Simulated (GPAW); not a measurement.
# An Al chain with an O atom bridging one bond: converging a transmission, part 3 of 5

Wanted: a convergence study of zero-bias transport through an Al chain with an O atom bridging one bond, with run times.

GPAW 26.7.0; GPAW LCAO, PAW setups; Landauer transmission from Green's functions with principal layers (ASE), zero bias.

So far, conductance (G₀): step 2 (the reference run) 0.476; step 6 (smearing: width = 0.4) 0.305; step 8 (width of the vacuum box) 0.783; step 9 (varying the width of the vacuum box, box 6 Å) 0.237; step 10 (width of the vacuum box, box 7.5 × 7.5 Å) 0.445.

## Step 11: Width of the vacuum box, box 11 × 11 Å

The cell differs from the one that the last finished run ended in (a 7.500 → 11.000 Å, b 7.500 → 11.000 Å).

Contents of run.py:

```python
import json
import numpy as np
from ase import Atoms
from ase.transport.calculators import TransportCalculator
from gpaw import GPAW, FermiDirac
from gpaw.lcao.tools import get_lcao_hamiltonian
from scipy.linalg import eigh

# The junction with lead layers at both ends, along the third cell vector
device = Atoms(
    ['Al', 'Al', 'Al', 'Al', 'Al', 'Al', 'O', 'Al', 'Al', 'Al', 'Al', 'Al', 'Al'],
    positions=[
        [5.50000, 5.50000, 1.20000],
        [5.50000, 5.50000, 3.60000],
        [5.50000, 5.50000, 6.00000],
        [5.50000, 5.50000, 8.40000],
        [5.50000, 5.50000, 10.80000],
        [5.50000, 5.50000, 13.20000],
        [6.50847, 5.50000, 14.50000],
        [5.50000, 5.50000, 15.80000],
        [5.50000, 5.50000, 18.20000],
        [5.50000, 5.50000, 20.60000],
        [5.50000, 5.50000, 23.00000],
        [5.50000, 5.50000, 25.40000],
        [5.50000, 5.50000, 27.80000]],
    cell=[[11.0, 0.0, 0.0], [0.0, 11.0, 0.0], [0.0, 0.0, 29.0]],
    pbc=True)

# One principal layer of the lead: the first 4 atoms of the device
lead = Atoms(
    ['Al', 'Al', 'Al', 'Al'],
    positions=[
        [5.50000, 5.50000, 1.20000],
        [5.50000, 5.50000, 3.60000],
        [5.50000, 5.50000, 6.00000],
        [5.50000, 5.50000, 8.40000]],
    cell=[[11.0, 0.0, 0.0], [0.0, 11.0, 0.0], [0.0, 0.0, 9.6]],
    pbc=True)

settings = dict(mode='lcao', basis='dzp', xc='LDA', h=0.18,
                occupations=FermiDirac(0.1), maxiter=250,
                mixer=dict(beta=0.1, nmaxold=8, weight=100.0),
                convergence=dict(density=0.0001))
energies = np.arange(-3, 3 + 1e-9, 0.075)
eta = 0.0001
n1, n2 = 1, 1
# k and -k transmit alike, so half of the mesh across the current serves
mesh = [(i, j) for i in range(n1) for j in range(n2) if (i, j) <= (-i % n1, -j % n2)]
weights = np.array([1 if (i, j) == (-i % n1, -j % n2) else 2 for i, j in mesh]) / (n1 * n2)

# [... helper functions left out ...]
fermi_lead = ground_state(lead, (1, 1, 12), 'lead.txt')
fermi_device = ground_state(device, (1, 1, 3), 'device.txt')
# [... loop over the mesh left out, but for ...]
        # Shift the lead onto the potential of the device's first layer
        shift = ((H[:, 0, 0] - H0[:, 0, 0]) / S0[0, 0]).real.mean()
# [...]
kT = 8.617333e-5 * 77
bias = [0.1, 0.2, 0.5, 1.0, 1.5, 2.0]
# [... integrals and printing left out ...]
```

Command:

```bash
> OMP_NUM_THREADS=1 OPENBLAS_NUM_THREADS=2 python run.py
```

Log:

```text
basis functions: device 169, principal layer 52
Fermi level: lead -3.6063 eV, device -3.5398 eV; lead shifted by 0.0090 eV
largest coupling past the next layer 9.93e-16 eV, largest misfit of the first layer 0.075 eV
  E-E_F (eV)   T (one spin)  channels
    -3.000    1.1552e-01    1.0000
    -2.925    1.1581e-01    1.0000
    -2.850    1.1611e-01    1.0000
[...]
2.925    1.4243e+00    3.0000
     3.000    1.4514e+00    3.0000
conductance at 77 K: 0.4775 G0 a cell; thermopower 4.326 uV/K
current from the zero-bias T(E) at 0.1 V: 3.6896 uA
current from the zero-bias T(E) at 0.2 V: 7.3705 uA
current from the zero-bias T(E) at 0.5 V: 18.959 uA
current from the zero-bias T(E) at 1.0 V: 30.237 uA
current from the zero-bias T(E) at 1.5 V: 32.55 uA
current from the zero-bias T(E) at 2.0 V: 44.442 uA
```

Elapsed: 2.4 min, on 2 threads of Intel Xeon Platinum 8259CL at 2.50GHz (Skylake/Cascade Lake), shared host; peak memory 1.7 GiB.

One spin. Transmission, zone mean against energy, zero at the Fermi level:

```
energy (eV)  transmission, zone mean
    -3.0000                    0.116
    -2.7750                    0.116
    -2.4750                    0.116
    -2.2500                    0.113
    -2.0250                    0.104
    -1.7250                   0.0794
    -1.5000                   0.0479
    -1.2750                   5.2e-8
    -0.9750                  1.4e-10
    -0.7500                  1.0e-10
    -0.5250                  8.6e-11
    -0.3000                     1.00
    -0.2250                    0.810
     0.0000                    0.479
     0.2250                    0.241
     0.5250                    0.118
     0.7500                    0.136
     0.9750                     1.06
     1.2750                     1.10
     1.5000                     1.11
     1.7250                     1.13
     2.0250                     1.17
     2.2500                     1.22
     2.4750                     1.28
     2.7750                     1.37
     3.0000                     1.45
```

The conductance, 0.477 G₀, lies 0.3 % above that of the base run.

## Step 12: Width of the vacuum box, box 13 × 13 Å

The cell differs from the one that the last finished run ended in (a 11.000 → 13.000 Å, b 11.000 → 13.000 Å).

Changes to run.py since step 11:

```diff
@@ -12,16 +12,16 @@
     positions=[
-        [5.50000, 5.50000, 1.20000],
-        [5.50000, 5.50000, 3.60000],
-        [5.50000, 5.50000, 6.00000],
-        [5.50000, 5.50000, 8.40000],
-        [5.50000, 5.50000, 10.80000],
-        [5.50000, 5.50000, 13.20000],
-        [6.50847, 5.50000, 14.50000],
-        [5.50000, 5.50000, 15.80000],
-        [5.50000, 5.50000, 18.20000],
-        [5.50000, 5.50000, 20.60000],
-        [5.50000, 5.50000, 23.00000],
-        [5.50000, 5.50000, 25.40000],
-        [5.50000, 5.50000, 27.80000]],
-    cell=[[11.0, 0.0, 0.0], [0.0, 11.0, 0.0], [0.0, 0.0, 29.0]],
+        [6.50000, 6.50000, 1.20000],
+        [6.50000, 6.50000, 3.60000],
+        [6.50000, 6.50000, 6.00000],
+        [6.50000, 6.50000, 8.40000],
+        [6.50000, 6.50000, 10.80000],
+        [6.50000, 6.50000, 13.20000],
+        [7.50847, 6.50000, 14.50000],
+        [6.50000, 6.50000, 15.80000],
+        [6.50000, 6.50000, 18.20000],
+        [6.50000, 6.50000, 20.60000],
+        [6.50000, 6.50000, 23.00000],
+        [6.50000, 6.50000, 25.40000],
+        [6.50000, 6.50000, 27.80000]],
+    cell=[[13.0, 0.0, 0.0], [0.0, 13.0, 0.0], [0.0, 0.0, 29.0]],
     pbc=True)
@@ -32,7 +32,7 @@
     positions=[
-        [5.50000, 5.50000, 1.20000],
-        [5.50000, 5.50000, 3.60000],
-        [5.50000, 5.50000, 6.00000],
-        [5.50000, 5.50000, 8.40000]],
-    cell=[[11.0, 0.0, 0.0], [0.0, 11.0, 0.0], [0.0, 0.0, 9.6]],
+        [6.50000, 6.50000, 1.20000],
+        [6.50000, 6.50000, 3.60000],
+        [6.50000, 6.50000, 6.00000],
+        [6.50000, 6.50000, 8.40000]],
+    cell=[[13.0, 0.0, 0.0], [0.0, 13.0, 0.0], [0.0, 0.0, 9.6]],
     pbc=True)
```

Log:

```text
basis functions: device 169, principal layer 52
Fermi level: lead -3.8059 eV, device -3.7431 eV; lead shifted by 0.0085 eV
largest coupling past the next layer 1.46e-15 eV, largest misfit of the first layer 0.075 eV
  E-E_F (eV)   T (one spin)  channels
    -3.000    1.1538e-01    1.0000
    -2.925    1.1566e-01    1.0000
    -2.850    1.1594e-01    1.0000
[...]
2.925    1.4227e+00    3.0000
     3.000    1.4498e+00    3.0000
conductance at 77 K: 0.47901 G0 a cell; thermopower 4.32 uV/K
current from the zero-bias T(E) at 0.1 V: 3.7006 uA
current from the zero-bias T(E) at 0.2 V: 7.3899 uA
current from the zero-bias T(E) at 0.5 V: 18.982 uA
current from the zero-bias T(E) at 1.0 V: 30.196 uA
current from the zero-bias T(E) at 1.5 V: 32.51 uA
current from the zero-bias T(E) at 2.0 V: 44.405 uA
```

Run time: 3.2 min. Hardware: 2 threads; peak memory 2.3 GiB.

The conductance, 0.479 G₀, lies 0.6 % above that of the base run.

## Step 13: Convergence in the width of the vacuum box

The runs and the base run on one axis.

This step: convergence of the conductance (GPAW 26.7.0).

The conductance by width of the vacuum box:

```
width of the vacuum box (Å)  conductance (G₀)
                       5.00             0.783
                       6.00             0.237
                       7.50             0.445
                       9.00             0.476
                      11.00             0.477
                      13.00             0.479
```

## Step 14: Varying the density threshold: conv = 0.1

The Hamiltonian is taken from the last density. The density threshold is one of the tests that end the cycle; the energy must settle too, so a loose value may not be the test that decides.

This step: GPAW LCAO, PAW setups; Landauer transmission from Green's functions with principal layers (ASE), zero bias (GPAW 26.7.0).

Contents of run.py:

```python
import json
import numpy as np
from ase import Atoms
from ase.transport.calculators import TransportCalculator
from gpaw import GPAW, FermiDirac
from gpaw.lcao.tools import get_lcao_hamiltonian
from scipy.linalg import eigh

# The junction with lead layers at both ends, along the third cell vector
device = Atoms(
    ['Al', 'Al', 'Al', 'Al', 'Al', 'Al', 'O', 'Al', 'Al', 'Al', 'Al', 'Al', 'Al'],
    positions=[
        [4.50000, 4.50000, 1.20000],
        [4.50000, 4.50000, 3.60000],
        [4.50000, 4.50000, 6.00000],
        [4.50000, 4.50000, 8.40000],
        [4.50000, 4.50000, 10.80000],
        [4.50000, 4.50000, 13.20000],
        [5.50847, 4.50000, 14.50000],
        [4.50000, 4.50000, 15.80000],
        [4.50000, 4.50000, 18.20000],
        [4.50000, 4.50000, 20.60000],
        [4.50000, 4.50000, 23.00000],
        [4.50000, 4.50000, 25.40000],
        [4.50000, 4.50000, 27.80000]],
    cell=[[9.0, 0.0, 0.0], [0.0, 9.0, 0.0], [0.0, 0.0, 29.0]],
    pbc=True)

# One principal layer of the lead: the first 4 atoms of the device
lead = Atoms(
    ['Al', 'Al', 'Al', 'Al'],
    positions=[
        [4.50000, 4.50000, 1.20000],
        [4.50000, 4.50000, 3.60000],
        [4.50000, 4.50000, 6.00000],
        [4.50000, 4.50000, 8.40000]],
    cell=[[9.0, 0.0, 0.0], [0.0, 9.0, 0.0], [0.0, 0.0, 9.6]],
    pbc=True)

settings = dict(mode='lcao', basis='dzp', xc='LDA', h=0.18,
                occupations=FermiDirac(0.1), maxiter=250,
                mixer=dict(beta=0.1, nmaxold=8, weight=100.0),
                convergence=dict(density=0.1))
energies = np.arange(-3, 3 + 1e-9, 0.075)
eta = 0.0001
n1, n2 = 1, 1
# k and -k transmit alike, so half of the mesh across the current serves
mesh = [(i, j) for i in range(n1) for j in range(n2) if (i, j) <= (-i % n1, -j % n2)]
weights = np.array([1 if (i, j) == (-i % n1, -j % n2) else 2 for i, j in mesh]) / (n1 * n2)

# [... helper functions left out ...]
fermi_lead = ground_state(lead, (1, 1, 12), 'lead.txt')
fermi_device = ground_state(device, (1, 1, 3), 'device.txt')
# [... loop over the mesh left out, but for ...]
        # Shift the lead onto the potential of the device's first layer
        shift = ((H[:, 0, 0] - H0[:, 0, 0]) / S0[0, 0]).real.mean()
# [...]
kT = 8.617333e-5 * 77
bias = [0.1, 0.2, 0.5, 1.0, 1.5, 2.0]
# [... integrals and printing left out ...]
```

Log:

```text
basis functions: device 169, principal layer 52
Fermi level: lead -3.2576 eV, device -3.1816 eV; lead shifted by 0.0063 eV
largest coupling past the next layer 1.26e-15 eV, largest misfit of the first layer 0.077 eV
  E-E_F (eV)   T (one spin)  channels
    -3.000    1.1618e-01    1.0000
    -2.925    1.1653e-01    1.0000
    -2.850    1.1689e-01    1.0000
    -2.775    1.1723e-01    1.0000
    -2.700    1.1751e-01    1.0000
    -2.625    1.1766e-01    1.0000
    -2.550    1.1761e-01    1.0000
    -2.475    1.1730e-01    1.0000
    -2.400    1.1664e-01    1.0000
    -2.325    1.1553e-01    1.0000
    -2.250    1.1390e-01    1.0000
    -2.175    1.1165e-01    1.0000
    -2.100    1.0869e-01    1.0000
    -2.025    1.0494e-01    1.0000
    -1.950    1.0031e-01    1.0000
    -1.875    9.4702e-02    1.0000
[...]
2.475    1.2787e+00    3.0000
     2.550    1.3008e+00    3.0000
     2.625    1.3240e+00    3.0000
     2.700    1.3482e+00    3.0000
     2.775    1.3733e+00    3.0000
     2.850    1.3992e+00    3.0000
     2.925    1.4257e+00    3.0000
     3.000    1.4528e+00    3.0000
conductance at 77 K: 0.47222 G0 a cell; thermopower 4.147 uV/K
current from the zero-bias T(E) at 0.1 V: 3.6475 uA
current from the zero-bias T(E) at 0.2 V: 7.2809 uA
current from the zero-bias T(E) at 0.5 V: 18.736 uA
current from the zero-bias T(E) at 1.0 V: 29.714 uA
current from the zero-bias T(E) at 1.5 V: 32.026 uA
current from the zero-bias T(E) at 2.0 V: 43.982 uA
```

Elapsed: 1.9 min, on 2 threads; peak memory 1.5 GiB.

This step gave:

- conductance: 0.4722 G₀
- thermopower: 4.147 μV/K
- largest coupling past the next principal layer: 1.26e-15 eV
- largest misfit of the first principal layer: 0.07736 eV
- shift that aligns the lead: 0.006307 eV
- transmission at the Fermi level (one spin): 0.4733

One spin. The transmission, zone mean by energy, zero at the Fermi level:

energy (eV), transmission, zone mean and a bar:
```
    -3.00       0.12 ##
    -2.85       0.12 ##
    -2.70       0.12 ##
    -2.55       0.12 ##
    -2.33       0.12 ##
    -2.17       0.11 ##
    -2.02       0.10 ##
    -1.88       0.09 ##
    -1.73       0.08 ##
    -1.57       0.06 #
    -1.35       0.02 
    -1.20       0.00 
    -1.05       0.00 
    -0.90       0.00 
    -0.75       0.00 
    -0.60       0.00 
    -0.38       0.48 ##########
    -0.30       1.00 #####################
    -0.23       0.80 #################
    -0.07       0.55 ###########
     0.00       0.47 ##########
     0.07       0.39 ########
     0.23       0.24 #####
     0.38       0.15 ###
     0.60       0.11 ##
     0.75       0.14 ###
     0.90       0.98 ####################
     1.05       1.09 ######################
     1.20       1.10 #######################
     1.35       1.11 #######################
     1.57       1.12 #######################
     1.73       1.13 #######################
     1.88       1.15 ########################
     2.02       1.17 ########################
     2.17       1.20 #########################
     2.33       1.24 ##########################
     2.55       1.30 ###########################
     2.70       1.35 ############################
     2.85       1.40 #############################
     3.00       1.45 ##############################
```

Crossings of the lead's bands, unfolded to its shortest repeat. Open channels, zone mean against energy, zero at the Fermi level:

energy (eV), open channels, zone mean and a bar:
```
    -3.00       1.00 ##########
    -2.77       1.00 ##########
    -2.55       1.00 ##########
    -2.40       1.00 ##########
    -2.17       1.00 ##########
    -1.95       1.00 ##########
    -1.73       1.00 ##########
    -1.57       1.00 ##########
    -1.35       1.00 ##########
    -1.12       0.00 
    -0.90       0.00 
    -0.75       0.00 
    -0.53       0.00 
    -0.30       2.00 ####################
    -0.07       2.00 ####################
     0.00       2.00 ####################
     0.07       2.00 ####################
     0.30       2.00 ####################
     0.53       2.00 ####################
     0.75       2.00 ####################
     0.90       3.00 ##############################
     1.12       3.00 ##############################
     1.35       3.00 ##############################
     1.57       3.00 ##############################
     1.73       3.00 ##############################
     1.95       3.00 ##############################
     2.17       3.00 ##############################
     2.40       3.00 ##############################
     2.55       3.00 ##############################
     2.77       3.00 ##############################
     3.00       3.00 ##############################
```

Not self-consistent under bias; the bias window is split evenly. The current through one cell, from the zero-bias transmission by bias:

```csv
bias (V),"current through one cell, from the zero-bias transmission (μA)"
0.100,3.65
0.200,7.28
0.500,18.7
1.000,29.7
1.500,32.0
2.000,44.0
```

The conductance, 0.472 G₀, lies 0.9 % below that of the base run.

## Step 15: Varying the density threshold: conv = 0.01

Changes to run.py since step 14:

```diff
@@ -42,3 +42,3 @@
                 mixer=dict(beta=0.1, nmaxold=8, weight=100.0),
-                convergence=dict(density=0.1))
+                convergence=dict(density=0.01))
 energies = np.arange(-3, 3 + 1e-9, 0.075)
```

Log:

```text
basis functions: device 169, principal layer 52
Fermi level: lead -3.2576 eV, device -3.1816 eV; lead shifted by 0.0063 eV
largest coupling past the next layer 1.42e-15 eV, largest misfit of the first layer 0.077 eV
  E-E_F (eV)   T (one spin)  channels
    -3.000    1.1618e-01    1.0000
    -2.925    1.1653e-01    1.0000
    -2.850    1.1689e-01    1.0000
    -2.775    1.1723e-01    1.0000
    -2.700    1.1751e-01    1.0000
    -2.625    1.1766e-01    1.0000
    -2.550    1.1761e-01    1.0000
    -2.475    1.1730e-01    1.0000
    -2.400    1.1664e-01    1.0000
    -2.325    1.1553e-01    1.0000
    -2.250    1.1390e-01    1.0000
    -2.175    1.1165e-01    1.0000
    -2.100    1.0869e-01    1.0000
    -2.025    1.0494e-01    1.0000
    -1.950    1.0031e-01    1.0000
    -1.875    9.4702e-02    1.0000
[...]
2.475    1.2787e+00    3.0000
     2.550    1.3008e+00    3.0000
     2.625    1.3240e+00    3.0000
     2.700    1.3482e+00    3.0000
     2.775    1.3733e+00    3.0000
     2.850    1.3992e+00    3.0000
     2.925    1.4257e+00    3.0000
     3.000    1.4528e+00    3.0000
conductance at 77 K: 0.47222 G0 a cell; thermopower 4.147 uV/K
current from the zero-bias T(E) at 0.1 V: 3.6475 uA
current from the zero-bias T(E) at 0.2 V: 7.2809 uA
current from the zero-bias T(E) at 0.5 V: 18.736 uA
current from the zero-bias T(E) at 1.0 V: 29.714 uA
current from the zero-bias T(E) at 1.5 V: 32.026 uA
current from the zero-bias T(E) at 2.0 V: 43.982 uA
```

Run time: 1.7 min. Hardware: 2 threads; peak memory 1.5 GiB.

Numbers from this step:

* largest coupling past the next principal layer: 1.42e-15 eV

One spin. Transmission, zone mean against energy, zero at the Fermi level:

energy (eV), transmission, zone mean and a bar:
```
  -3.0000       0.12 ##
  -2.7750       0.12 ##
  -2.4750       0.12 ##
  -2.2500       0.11 ##
  -2.0250       0.10 ##
  -1.7250       0.08 ##
  -1.5000       0.05 #
  -1.2750       0.00 
  -0.9750       0.00 
  -0.7500       0.00 
  -0.5250       0.00 
  -0.3000       1.00 #####################
  -0.2250       0.80 #################
   0.0000       0.47 ##########
   0.2250       0.24 #####
   0.5250       0.12 ##
   0.7500       0.14 ###
   0.9750       1.06 ######################
   1.2750       1.10 #######################
   1.5000       1.11 #######################
   1.7250       1.13 #######################
   2.0250       1.17 ########################
   2.2500       1.22 #########################
   2.4750       1.28 ##########################
   2.7750       1.37 ############################
   3.0000       1.45 ##############################
```

Crossings of the lead's bands, unfolded to its shortest repeat. The open channels, zone mean by energy, zero at the Fermi level:

energy (eV), open channels, zone mean and a bar:
```
    -3.00       1.00 ##########
    -2.77       1.00 ##########
    -2.55       1.00 ##########
    -2.40       1.00 ##########
    -2.17       1.00 ##########
    -1.95       1.00 ##########
    -1.73       1.00 ##########
    -1.57       1.00 ##########
    -1.35       1.00 ##########
    -1.12       0.00 
    -0.90       0.00 
    -0.75       0.00 
    -0.53       0.00 
    -0.30       2.00 ####################
    -0.07       2.00 ####################
     0.00       2.00 ####################
     0.07       2.00 ####################
     0.30       2.00 ####################
     0.53       2.00 ####################
     0.75       2.00 ####################
     0.90       3.00 ##############################
     1.12       3.00 ##############################
     1.35       3.00 ##############################
     1.57       3.00 ##############################
     1.73       3.00 ##############################
     1.95       3.00 ##############################
     2.17       3.00 ##############################
     2.40       3.00 ##############################
     2.55       3.00 ##############################
     2.77       3.00 ##############################
     3.00       3.00 ##############################
```

Not self-consistent under bias; the bias window is split evenly. Current through one cell, from the zero-bias transmission against bias:

```csv
bias (V),"current through one cell, from the zero-bias transmission (μA)"
0.100,3.65
0.200,7.28
0.500,18.7
1.000,29.7
1.500,32.0
2.000,44.0
```

The conductance, 0.472 G₀, lies 0.9 % below that of the base run.

[end of part 3 of 5]

[Logs are printed without paths, hosts, clocks, repeated set-up lines and the standing remarks that a program may print on its own settings, such as how far it seeks lower states.]

[Hosts, paths, dates, database ids (printed as entryN), source tags and the programs' standing remarks are cut or masked in the printed files.]
